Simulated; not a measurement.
# CsIrCl3 (cubic perovskite) (Pm-3m): Hubbard U and Hund's J by constrained RPA

Wanted: the parameters of a Hubbard-Kanamori model for CsIrCl3 (cubic perovskite) (Pm-3m).

Program: an electronic-structure code. Level of theory: non-magnetic PBE, then constrained RPA, plane waves, PAW. Results are calculated unless marked as measured.

The structure was built from a prototype and need not be the compound's stable phase.

## Step 1: Set-up

Symmetry: Pm-3m, No. 221, cubic system. Conventional cell: a = 4.986 Å, b = 4.986 Å, c = 4.986 Å, α = 90.00°, β = 90.00°, γ = 90.00°. Cs has 12 Cl at 3.53 Å nearest. Nearest to Ir lie 6 Cl at 2.49 Å. Cl has 2 Ir at 2.49 Å and 4 Cs at 3.53 Å nearest. Farther neighbours and most contacts between anions are not listed.

The structure was relaxed with PBE. The structure type comes from a generator and need not be one that this composition takes. The structure was generated from a model, not taken from a measurement. The runs that relaxed it are not among those shown. The program's search for lower electronic states was switched off, so nothing shows that the state found is the lowest. Spin-orbit coupling is left out unless a step names it. The default PAW set here is soft_2. Its files were made with PBE.

## Step 2: PBE bands and orbital weights

This step: DFT, PBE, plane waves, PAW.

input.yaml

```yaml
crystal:
  lattice:
    - [-4.98627099, 0.0, 0.0]
    - [0.0, 0.0, -4.98627099]
    - [0.0, -4.98627099, 0.0]
  atoms:
    - { symbol: Cs, position: [0.0, 0.0, 0.0] }
    - { symbol: Ir, position: [0.5, 0.5, 0.5] }
    - { symbol: Cl, position: [0.5, 0.5, 0.0] }
    - { symbol: Cl, position: [0.5, 0.0, 0.5] }
    - { symbol: Cl, position: [0.0, 0.5, 0.5] }
kpoints:
  mp_grid: { grid: [6, 6, 6] }
  band_path:
    path:
      - [[0.0, 0.0, 0.0], [0.0, 0.5, 0.0], [0.5, 0.5, 0.0], [0.0, 0.0, 0.0], [0.5, 0.5, 0.5], [0.0, 0.5, 0.0]]
      - [[0.5, 0.5, 0.5], [0.5, 0.5, 0.0]]
    npoints: 10
hamiltonian:
  xc: pbe
scf:
  occupations: { method: gaussian, width: 0.08 }
  n_extra_bands: 19
  max_iter: 150
  lower_state_search: "off"
output:
  eigenvalues: true
  forces: true
  stress: true
  fatbands: true
  write_density: true
  write_potential: true
  elf: true
  volumetric_format: npy
```

Started as:

```
$ dft run input.yaml --threads 4 --pin off --max-ram 9216MiB --backend cpu --events-out ev --progress --plain --runs-dir out
```

Numbers of over 12 decimals in the logs are rounded to 6 here.

The program printed:

```text
scf.n_extra_bands = 19 over 24 filled bands (N_el = 47.0): the run solves 43 bands
Engine: dft, aarch64-unknown-linux-gnu
Pseudopotentials: kind: paw
Pseudopotential: Cs, paw, valence charge 9, recommended cutoff 420 eV (normal), Cs.paw
Pseudopotential: Ir, paw, valence charge 17, recommended cutoff 420 eV (normal), Ir.paw
Pseudopotential: Cl, paw, valence charge 7, recommended cutoff 420 eV (normal), Cl.paw
Functional definition: PBE
  parameter kappa = 0.804
  parameter beta = 0.066725
  exchange = pbe_x(kappa = kappa, mu = beta*pi^2/3)
  correlation = pbe_c(beta = beta)
Crystal: 5 atoms, lattice volume = 123.973 Å³
Basis set: ecut = 420 eV, 2469 PW (Γ), exchange–correlation on 72×72×72 points (8 copies of the dense FFT grid, shifted against one another)
Bands: 43, of which v1, the nominal top of the filled ones, is band 24 counted from 1 (23 counted from 0)
Symmetry: 48 space group operations
Space group: Pm-3m (ITA 221), of the structure as read, at distance tolerance 5.0e-5 Å
k-points: 20 of 216
Non-local potential: Cs, projectors of the file, l = 0: 3, l = 1: 2, l = 2: 2, l = 3: 2
Non-local potential: Ir, projectors of the file, l = 0: 3, l = 1: 2, l = 2: 2, l = 3: 1
Non-local potential: Cl, projectors of the file, l = 0: 2, l = 1: 2, l = 2: 2
PAW form: soft (Blöchl's): semilocal exchange-correlation on the pseudo side does not see the compensation charge
PAW one-centre angular grid: Cs, 194 points (default); XC on 64 Gauss nodes
PAW one-centre angular grid: Ir, 590 points (default); XC on 64 Gauss nodes
PAW one-centre angular grid: Cl, 110 points (default); XC on 64 Gauss nodes
Initial density: superposition of atomic densities (neutral atoms: chi_scale 0, normalization atom), corrected by the library's trained network
Initial wavefunctions: pseudopotential atomic-orbital guess
Functional: x = pbe(κ = 0.804, μ = 0.219515), c = pbe(β = 0.066725)
SCF iter   1: F=—  HF=-20848.193154 eV  |F-HF|=—  |Δ(HF+E_count)|=         —  Δρ=9.32e-3  dr2=4.39e-2  ethr=1.77e-3  ⟨swp⟩=5.8  Hψ=3879  notcnv=0  defer=159
preconditioner: auto → LDOS  [metal: Δε(μ)=0.033 eV  Ē_g=14.888 eV  σ=0.080 eV  W_gap=0.22  n_scr=26 (ndim 8)  ℏωp=20.8 eV  f_vac=0.020  D(μ)=2.93/eV (n_scr^D=18)  β→1.0]
SCF iter   2: F=—  HF=-20848.185727 eV  |F-HF|=—  |Δ(HF+E_count)|=   7.43e-3  Δρ=2.14e-3  dr2=9.17e-3  ethr=9.35e-5  ⟨swp⟩=1.8  Hψ=1122  notcnv=0  defer=200
SCF iter   3: F=—  HF=-20848.184296 eV  |F-HF|=—  |Δ(HF+E_count)|=   1.43e-3  Δρ=9.36e-4  dr2=1.94e-3  ethr=1.95e-5  ⟨swp⟩=2.0  Hψ=741  notcnv=0  defer=200
SCF iter   4: F=—  HF=-20848.183900 eV  |F-HF|=—  |Δ(HF+E_count)|=   3.95e-4  Δρ=2.08e-4  dr2=6.53e-5  ethr=4.12e-6  ⟨swp⟩=2.0  Hψ=871  notcnv=0  defer=200
SCF iter   5: F=—  HF=-20848.183895 eV  |F-HF|=—  |Δ(HF+E_count)|=   5.77e-6  Δρ=2.94e-5  dr2=1.23e-6  ethr=1.39e-7  ⟨swp⟩=2.0  Hψ=1035  notcnv=0  defer=200
SCF iter   6: F=-20848.183894 eV  HF=-20848.183894 eV  |F-HF|=1.43e-9  |Δ(HF+E_count)|=   2.43e-7  Δρ=5.65e-6  dr2=3.00e-8  ethr=2.13e-10  ⟨swp⟩=17.6  Hψ=6993  notcnv=0
SCF 1 converged in 6 iterations: F = -20848.183894 eV  dr2 = 3.00e-8
  greatest PAW one-centre occupation: 1.000 electrons in one spin orbital (limit 2), on the Ir atom at site 1 (counted from 0), in its partial waves of l = 0
NSCF: frozen V_eff on 62 k-points
SCF converged after 6 iterations
Free energy (F): -20848.183894 eV
Harris-Foulkes:  -20848.183894 eV  (|F-HF|=1.43e-9)
Internal energy: -20848.173009 eV  (E = F + TS)
E sigma→0 (E₀):  -20848.178452 eV
Entropy (-TS):   -0.010885 eV (-2.177 meV/atom)
Fermi energy:    7.328569 eV
--- Per-component energies (eV) ---
  E_band       = -386.022310
  E_kinetic    = 1252.772885
  E_local      = -3452.895710  (includes V_loc(G=0)·N_el)
  E_nonlocal   = 190.323071
  E_hartree    = 1329.887697
  E_xc         = -762.772399
  E_vxc        = -791.440607  (∫ρ·V_xc dr)
  E_paw        = -16268.949088  (= ΣΔE_a)
  E_vpaw       = -244.550287  (= ΣTr[D̂ρ^β])
  E_aug_tail   = 0.000331  (compensation charges beyond the density's cutoff)
  E_ewald      = -3136.539795
  E_smearing   = -0.010885  (= −TS)
  E_closure    = -0.000000  (closes the sum)
  Σ components = -20848.183894   (vs F -20848.183894, Δ=0.00e0)
--- Forces (eV/Å), atoms counted from 1 ---
  atom   1  Cs     0.00000000    -0.00000000    -0.00000000
  atom   2  Ir    -0.00000000     0.00000000     0.00000000
  atom   3  Cl     0.00000000     0.00000000     0.00000000
  atom   4  Cl    -0.00000000     0.00000000    -0.00000000
  atom   5  Cl    -0.00000000    -0.00000000    -0.00000000
  max |Σ_I F_I| component: 4.43e-29 eV/Å
--- Stress (GPa, compression-positive) ---
        0.123998      -0.000000       0.000000
        0.000000       0.123998       0.000000
        0.000000       0.000000       0.123998
  P = ⅓ Tr σ = 0.1240 GPa (1.240 kbar)
--- Band table (eV; the first three rows and the last of 20) ---
  k-point 0: bands = [... 20 lower, 5.5693, 5.5693, 5.5693, 6.3302, 6.3302, 8.7419, 11.6679, 11.6679, ... 15 higher]
  k-point 1: bands = [... 20 lower, 5.5756, 6.0138, 6.0138, 6.3315, 6.8860, 9.4128, 11.9621, 11.9845, ... 15 higher]
  k-point 2: bands = [... 20 lower, 5.5883, 6.3339, 6.6307, 6.6307, 7.2536, 11.2953, 12.6799, 12.7280, ... 15 higher]
  k-point 19: bands = [... 20 lower, 7.3526, 7.3526, 7.3526, 10.4931, 10.4931, 12.1196, 12.1196, 12.1196, ... 15 higher]
```

Wall time 5.3 s (4 threads of Arm Neoverse V1, shared host); peak memory 0.52 GiB; 20 s of CPU time.

Reading the cycles: dr2 is the Hartree energy of the density residual (eV), the measure of convergence; HF is the Harris–Foulkes estimate of the energy, which meets the free energy F at convergence.

Numbers from this step:

```yaml
pressure: 0.1240 GPa
```

The electronic bands at the labelled points (eV, zero at the Fermi level):

| point | band 21 | band 22 | band 23 | band 24 | band 25 | band 26 | band 27 | band 28 |
| --- | --- | --- | --- | --- | --- | --- | --- | --- |
| Γ | -1.76 | -1.76 | -1.76 | -1.00 | -1.00 | 1.41 | 4.34 | 4.34 |
| halfway | -1.75 | -1.00 | -0.99 | -0.99 | -0.20 | 2.93 | 4.96 | 5.00 |
| X | -1.73 | -0.99 | -0.43 | -0.43 | 0.00 | 5.48 | 5.84 | 5.87 |
| halfway | -1.00 | -0.65 | -0.44 | -0.32 | 1.59 | 5.72 | 6.24 | 6.58 |
| M | -0.60 | -0.45 | -0.45 | -0.10 | 3.16 | 6.39 | 6.81 | 6.87 |
| halfway | -1.01 | -0.97 | -0.75 | -0.66 | 1.01 | 3.63 | 5.42 | 5.67 |
| Γ | -1.76 | -1.76 | -1.76 | -1.00 | -1.00 | 1.41 | 4.34 | 4.34 |
| halfway | -0.77 | -0.66 | -0.66 | 0.99 | 0.99 | 4.09 | 5.79 | 5.81 |
| R | 0.02 | 0.02 | 0.02 | 3.16 | 3.16 | 4.79 | 4.79 | 4.79 |
| halfway | -0.66 | -0.31 | -0.26 | 0.94 | 1.87 | 5.71 | 5.93 | 6.24 |
| X | -1.73 | -0.99 | -0.43 | -0.43 | 0.00 | 5.48 | 5.84 | 5.87 |
| jump to R | 0.02 | 0.02 | 0.02 | 3.16 | 3.16 | 4.79 | 4.79 | 4.79 |
| halfway | -0.24 | -0.24 | -0.04 | 1.27 | 3.16 | 5.52 | 5.65 | 5.65 |
| M | -0.60 | -0.45 | -0.45 | -0.10 | 3.16 | 6.39 | 6.81 | 6.87 |

Of the projections kept (Ir 5d, Cl 3p), the largest for each band there; the rest of the weight can lie on other orbitals:

| point | band 21 | band 22 | band 23 | band 24 | band 25 | band 26 | band 27 | band 28 |
| --- | --- | --- | --- | --- | --- | --- | --- | --- |
| Γ | Ir 5d 0.97 | Ir 5d 0.97 | Ir 5d 0.97 | Ir 5d 0.91 | Ir 5d 0.91 | - | Ir 5d 0.01 | Ir 5d 0.01 |
| X | Ir 5d 0.98 | Ir 5d 0.91 | Ir 5d 0.71 | Ir 5d 0.71 | Ir 5d 0.55 | Cl 3p 0.31 | Cl 3p 0.06 | Cl 3p 0.01 |
| M | Ir 5d 0.76 | Ir 5d 0.73 | Ir 5d 0.73 | Ir 5d 0.78 | Ir 5d 0.57 | Cl 3p 0.02 | Cl 3p 0.01 | - |
| Γ | Ir 5d 0.97 | Ir 5d 0.97 | Ir 5d 0.97 | Ir 5d 0.91 | Ir 5d 0.91 | - | Ir 5d 0.01 | Ir 5d 0.01 |
| R | Ir 5d 0.74 | Ir 5d 0.74 | Ir 5d 0.74 | Ir 5d 0.57 | Ir 5d 0.57 | - | - | - |
| X | Ir 5d 0.98 | Ir 5d 0.91 | Ir 5d 0.71 | Ir 5d 0.71 | Ir 5d 0.55 | Cl 3p 0.31 | Cl 3p 0.06 | Cl 3p 0.01 |

ELF in the ac plane at fractional y = 0.500, with atoms of Ir and Cl within 0.2 Å of it. It is the smooth field of the valence electrons, not physical close to the nuclei.

Ten even steps from '0' (0.01) to '9' (0.89), each cell a mean:
```
00159976898300
00026888885100
42002566641013
87311222221158
99622333432489
89842676742688
47841565632686
68842666732687
99732565632589
98511221221269
64101344421025
10015788863001
00048987997200
00169964898400
```
Columns run along a (5.0 Å), rows up along c (5.0 Å). Atoms in or near the plane, at fractional coordinates: Ir at (0.50, 0.50), Cl at (0.50, 0.00), Cl at (0.00, 0.50).

Electrostatic potential energy in the ac plane at fractional y = 0.500, with atoms of Ir and Cl within 0.2 Å of it. With pseudopotentials it is smooth inside the atoms' cores, unlike the true potential.

Ten even steps from '0' (-54 eV) to '9' (12 eV), each cell a mean:
```
99999521379999
99999754689999
99999988899999
99999988899999
68999754689987
24798300168863
02687100048841
13787200058852
46898521379975
89999877899999
99999988999999
99999876799999
99999632489999
99998410269999
```
Columns run along a (5.0 Å; values clipped at the 3rd and 97th percentile), rows up along c (5.0 Å). Atoms in or near the plane, at fractional coordinates: Ir at (0.50, 0.50), Cl at (0.50, 0.00), Cl at (0.00, 0.50).

## Step 3: Constrained RPA: Ir d, bands v4 to c1, 4×4×4 mesh, medium accuracy

Constrained RPA screens the interaction with every transition except those inside the target bands, which a later many-body model would treat itself.

This step: constrained RPA on PBE, plane waves, PAW.

input.yaml, the sections that differ from step 2:

```yaml
kpoints:
  mp_grid: { grid: [6, 6, 6] }
output:
  crpa:
    kmesh: [4, 4, 4]
    target_bands: [v4, c1]
    projections: [{ species: Ir, l: d, shell: 5 }]
  local_orbitals:
    kmesh: [8, 8, 8]
    orbitals: [{ species: Ir, l: d, shell: 5 }]
    window: { bands: [v4, c1] }
    seedname: lo
# crystal, hamiltonian, scf: as in step 2
```

The program printed:

```text
[...]
Crystal: 5 atoms, lattice volume = 123.973 Å³
Basis set: ecut = 420 eV, 2469 PW (Γ)
Bands: 43, of which v1, the nominal top of the filled ones, is band 24 counted from 1 (23 counted from 0)
Symmetry: 48 space group operations
[...]
k-points: 20 of 216
[...]
SCF iter   1: F=—  HF=-20848.193191 eV  |F-HF|=—  |Δ(HF+E_count)|=         —  Δρ=9.32e-3  dr2=4.39e-2  ethr=1.77e-3  ⟨swp⟩=5.8  Hψ=3879  notcnv=0  defer=159
[...]
SCF iter   6: F=-20848.183920 eV  HF=-20848.183920 eV  |F-HF|=7.06e-10  |Δ(HF+E_count)|=   2.48e-7  Δρ=5.65e-6  dr2=3.02e-8  ethr=2.13e-10  ⟨swp⟩=12.2  Hψ=4636  notcnv=0
SCF 1 converged in 6 iterations: F = -20848.183920 eV  dr2 = 3.02e-8
[...]
NSCF: frozen V_eff on 38 k-points
[...]
cRPA screening: q 1/64
cRPA screening: q 2/64
cRPA screening: q 8/64 (q-point 3)
cRPA screening: q 11/64 (q-point 6)
cRPA screening: q 23/64 (q-point 7)
cRPA screening: q 35/64 (q-point 11)
cRPA screening: q 38/64 (q-point 22)
cRPA screening: q 46/64 (q-point 23)
cRPA screening: q 58/64 (q-point 27)
cRPA screening: q 64/64 (q-point 43)
SCF converged after 6 iterations
Free energy (F): -20848.183920 eV
[...]
Internal energy: -20848.173034 eV  (E = F + TS)
E sigma→0 (E₀):  -20848.178477 eV
Entropy (-TS):   -0.010886 eV (-2.177 meV/atom)
Fermi energy:    7.328571 eV
[...]
--- Band table (eV; the first three rows and the last of 20) ---
  k-point 0: bands = [... 20 lower, 5.5693, 5.5693, 5.5693, 6.3302, 6.3302, 8.7419, 11.6680, 11.6680, ... 15 higher]
  k-point 1: bands = [... 20 lower, 5.5756, 6.0138, 6.0138, 6.3315, 6.8860, 9.4127, 11.9622, 11.9846, ... 15 higher]
  k-point 2: bands = [... 20 lower, 5.5883, 6.3339, 6.6307, 6.6307, 7.2536, 11.2953, 12.6799, 12.7281, ... 15 higher]
  k-point 19: bands = [... 20 lower, 7.3526, 7.3526, 7.3526, 10.4931, 10.4931, 12.1196, 12.1196, 12.1196, ... 15 higher]
--- cRPA (band scheme, projected local orbitals): target bands 21..25 (1-based), 5 Wannier function(s), 4×4×4 mesh, 50 bands' worth read of 55 solved, ecut_chi 136.0 eV, v(q+G=0) probe_charge, pair densities all_electron ---
  bands read: the sum over 50 bands ends inside a degenerate multiplet in 10 slots, whose members it reads at an even weight; the widest, k=42: bands 49 to 51 (counted from 1) at 2/3 each
  χ-basis size per q: N_G = 428..466
  window electrons = 7.0000, filled by tetrahedron_uncorrected; constrained ε̄⁻¹(q = 0, 0) head = 0.285794; min gauge Gram eig = 0.5169
  Kanamori averages over each shell's own Wannier functions (sites counted from 0, functions from 1):
    Site 1, 5D, 5 of 5 d orbitals (Wannier functions 1, 2, 3, 4, 5; wannier90's mr 1, 2, 3, 4, 5):
      screened: U = 3.1562 eV, U' = 2.5757 eV, J = 0.2637 eV
      screened d-shell averages: U_bar = F0 = 2.6918 eV, J_bar = 0.3798 eV
      screened, to within: U = 1.0e-2 eV, U' = 1.0e-2 eV, J = 6.6e-4 eV
      screened d-shell averages, to within: U_bar = 8.8e-3 eV, J_bar = 9.5e-4 eV
      bare: V = 10.9374 eV, V' = 10.1090 eV, J = 0.3713 eV
      bare d-shell averages: V_bar = F0 = 10.2747 eV, J_bar = 0.5369 eV
  Hermiticity witness max|P − P†| over intra, direct and exchange elements: 9.77e-15 eV (screened), 1.78e-15 eV (bare)
  Reality witness max|Im| over intra, direct and exchange elements: 2.13e-18 eV (screened), 6.15e-18 eV (bare)
```

Wall time 2.3 min (4 threads); peak memory 0.83 GiB; 8.8 min of CPU time.

This step gave:

```
U                                                 : 3.156 eV
U prime (inter-orbital)                           : 2.576 eV
J                                                 : 0.2637 eV
bare V                                            : 10.94 eV
bare J                                            : 0.3713 eV
stated bound on U                                 : 0.009914 eV
U over bare V                                     : 0.2886
electrons in the window                           : 7.000
head of the constrained inverse dielectric matrix : 0.2858
least eigenvalue of the projection's overlap      : 0.5169
target functions                                  : 5
bands in the sums                                 : 50
r.m.s. miss of the model bands                    : 0.001966 eV
width of the target bands                         : 4.924 eV
weight of the projected orbitals in the window    : 0.7435
```

On the Ir d shell, screening brings the on-site interaction from 10.9 eV down to U = 3.16 eV.

Kanamori averages over each shell's functions. Crpa shells, by row:

| site | element | shell | orbitals | U (eV) | U' (eV) | J (eV) | bare V (eV) | bare V' (eV) | bare J (eV) | bound on U (eV) |
| --- | --- | --- | --- | --- | --- | --- | --- | --- | --- | --- |
| 2 | Ir | 5D | 5 | 3.156 | 2.576 | 0.2637 | 10.94 | 10.11 | 0.3713 | 0.009914 |

Density-density elements U_iijj, eV. U matrix, by row:

| orbital | Ir2 dz2 | Ir2 dxz | Ir2 dyz | Ir2 dx2-y2 | Ir2 dxy |
| --- | --- | --- | --- | --- | --- |
| Ir2 dz2 | 2.944 | 2.649 | 2.649 | 2.316 | 2.438 |
| Ir2 dxz | 2.649 | 3.298 | 2.656 | 2.509 | 2.656 |
| Ir2 dyz | 2.649 | 2.656 | 3.298 | 2.509 | 2.656 |
| Ir2 dx2-y2 | 2.316 | 2.509 | 2.509 | 2.944 | 2.719 |
| Ir2 dxy | 2.438 | 2.656 | 2.656 | 2.719 | 3.298 |

Exchange elements U_ijji, eV. J matrix, by row:

| orbital | Ir2 dz2 | Ir2 dxz | Ir2 dyz | Ir2 dx2-y2 | Ir2 dxy |
| --- | --- | --- | --- | --- | --- |
| Ir2 dz2 | - | 0.217 | 0.217 | 0.314 | 0.29 |
| Ir2 dxz | 0.217 | - | 0.292 | 0.266 | 0.292 |
| Ir2 dyz | 0.217 | 0.292 | - | 0.266 | 0.292 |
| Ir2 dx2-y2 | 0.314 | 0.266 | 0.266 | - | 0.192 |
| Ir2 dxy | 0.29 | 0.292 | 0.292 | 0.192 | - |

Projected local orbitals of the target window. Electronic bands along the path, in eV, zero at the Fermi level; # counts the bands kept:

| point | #1 | #2 | #3 | #4 | #5 |
| --- | --- | --- | --- | --- | --- |
| Γ | -1.76 | -1.76 | -1.76 | -1.00 | -1.00 |
| halfway | -1.75 | -1.00 | -0.99 | -0.99 | -0.20 |
| X | -1.73 | -0.99 | -0.43 | -0.43 | 0.00 |
| halfway | -1.00 | -0.65 | -0.44 | -0.32 | 1.59 |
| M | -0.60 | -0.45 | -0.45 | -0.10 | 3.16 |
| halfway | -1.01 | -0.97 | -0.75 | -0.66 | 1.01 |
| Γ | -1.76 | -1.76 | -1.76 | -1.00 | -1.00 |
| halfway | -0.77 | -0.66 | -0.66 | 0.99 | 0.99 |
| R | 0.02 | 0.02 | 0.02 | 3.16 | 3.16 |
| halfway | -0.66 | -0.31 | -0.26 | 0.94 | 1.87 |
| X | -1.73 | -0.99 | -0.43 | -0.43 | 0.00 |
| jump to R | 0.02 | 0.02 | 0.02 | 3.16 | 3.16 |
| halfway | -0.24 | -0.24 | -0.04 | 1.27 | 3.16 |
| M | -0.60 | -0.45 | -0.45 | -0.10 | 3.16 |

The same for Kohn-Sham, solved directly:

| point | #1 | #2 | #3 | #4 | #5 |
| --- | --- | --- | --- | --- | --- |
| Γ | -1.76 | -1.76 | -1.76 | -1.00 | -1.00 |
| X | -1.73 | -0.99 | -0.43 | -0.43 | 0.00 |
| M | -0.60 | -0.45 | -0.45 | -0.10 | 3.16 |
| Γ | -1.76 | -1.76 | -1.76 | -1.00 | -1.00 |
| R | 0.02 | 0.02 | 0.02 | 3.16 | 3.16 |
| X | -1.73 | -0.99 | -0.43 | -0.43 | 0.00 |
| R | 0.02 | 0.02 | 0.02 | 3.16 | 3.16 |
| M | -0.60 | -0.45 | -0.45 | -0.10 | 3.16 |

The first set of electronic bands as a text plot (rows in eV):

```
    3.1 |              **                    ****         *******
    2.9 |             *                          *
    2.7 |                *                  *    **
    2.4 |            *
    2.2 |                 *                        *       *
    2.0 |           *                      *      *
    1.8 |                                           *       *
    1.6 |                  **            **
    1.4 |                                          * *
    1.2 |                                                    *
    1.0 |          *         *          *           *
    0.8 |                                             *
    0.6 |         *
    0.4 |                     *        *             * *
    0.2 |                                               *     *
    0.0 |     ****     *       *     **     *******      ********
   -0.2 |   **      *** **                 **     *****     ** *
   -0.4 |  *   ********** ***            **        * *****    ***
   -0.6 | *   *    ************ *   *   *           *  *
   -0.8 |*   *    * *      *** *** *   **            *  *
   -1.0 |*********           **  **    *                 *
   -1.2 |          *          **     **               *
   -1.5 |  *      *            **   *                  *
   -1.7 |*********              ****                    **
         Γ      X      M          Γ            R        X|R     M
```

Onsite levels, by row:

| orbital | level less Fermi level (eV) |
| --- | --- |
| Ir2 dz2 | 0.7341 |
| Ir2 dxz | -0.6567 |
| Ir2 dyz | -0.6567 |
| Ir2 dx2-y2 | 0.7341 |
| Ir2 dxy | -0.6567 |

Largest distinct elements between sites. Hoppings, by row:

| from | to | cell | distance (Å) | t (eV) |
| --- | --- | --- | --- | --- |
| Ir2 dz2 | Ir2 dz2 | 0 1 0 | 4.986 | -0.6414 |
| Ir2 dx2-y2 | Ir2 dx2-y2 | 0 0 1 | 4.986 | -0.4903 |
| Ir2 dz2 | Ir2 dx2-y2 | 0 0 -1 | 4.986 | -0.2617 |
| Ir2 dxy | Ir2 dxy | 0 0 1 | 4.986 | -0.1931 |
| Ir2 dz2 | Ir2 dz2 | -1 0 0 | 4.986 | -0.1881 |
| Ir2 dx2-y2 | Ir2 dx2-y2 | -1 0 -1 | 7.052 | 0.1347 |
| Ir2 dz2 | Ir2 dz2 | 1 1 0 | 7.052 | 0.0891 |
| Ir2 dz2 | Ir2 dx2-y2 | -1 -1 0 | 7.052 | -0.079 |
| Ir2 dz2 | Ir2 dz2 | 0 -2 0 | 9.973 | -0.0722 |
| Ir2 dxz | Ir2 dxz | 1 -1 0 | 7.052 | -0.0539 |
| Ir2 dx2-y2 | Ir2 dx2-y2 | 0 0 -2 | 9.973 | -0.0532 |
| Ir2 dz2 | Ir2 dz2 | 1 0 1 | 7.052 | -0.0477 |

[end of part 1 of 2]

[Paths, hosts, dates, memory and timing lines, banners, echoed tables and standing remarks are left out of the program output.]

[Logs are printed without paths, hosts, clocks, repeated set-up lines and the standing remarks that a program may print on its own settings, such as how far it seeks lower states.]

[Runs of the session that timed out or met a known fault of the program may be left out.]

[Hosts, paths, dates, database ids (printed as entryN), source tags and the programs' standing remarks are cut or masked in the printed files.]
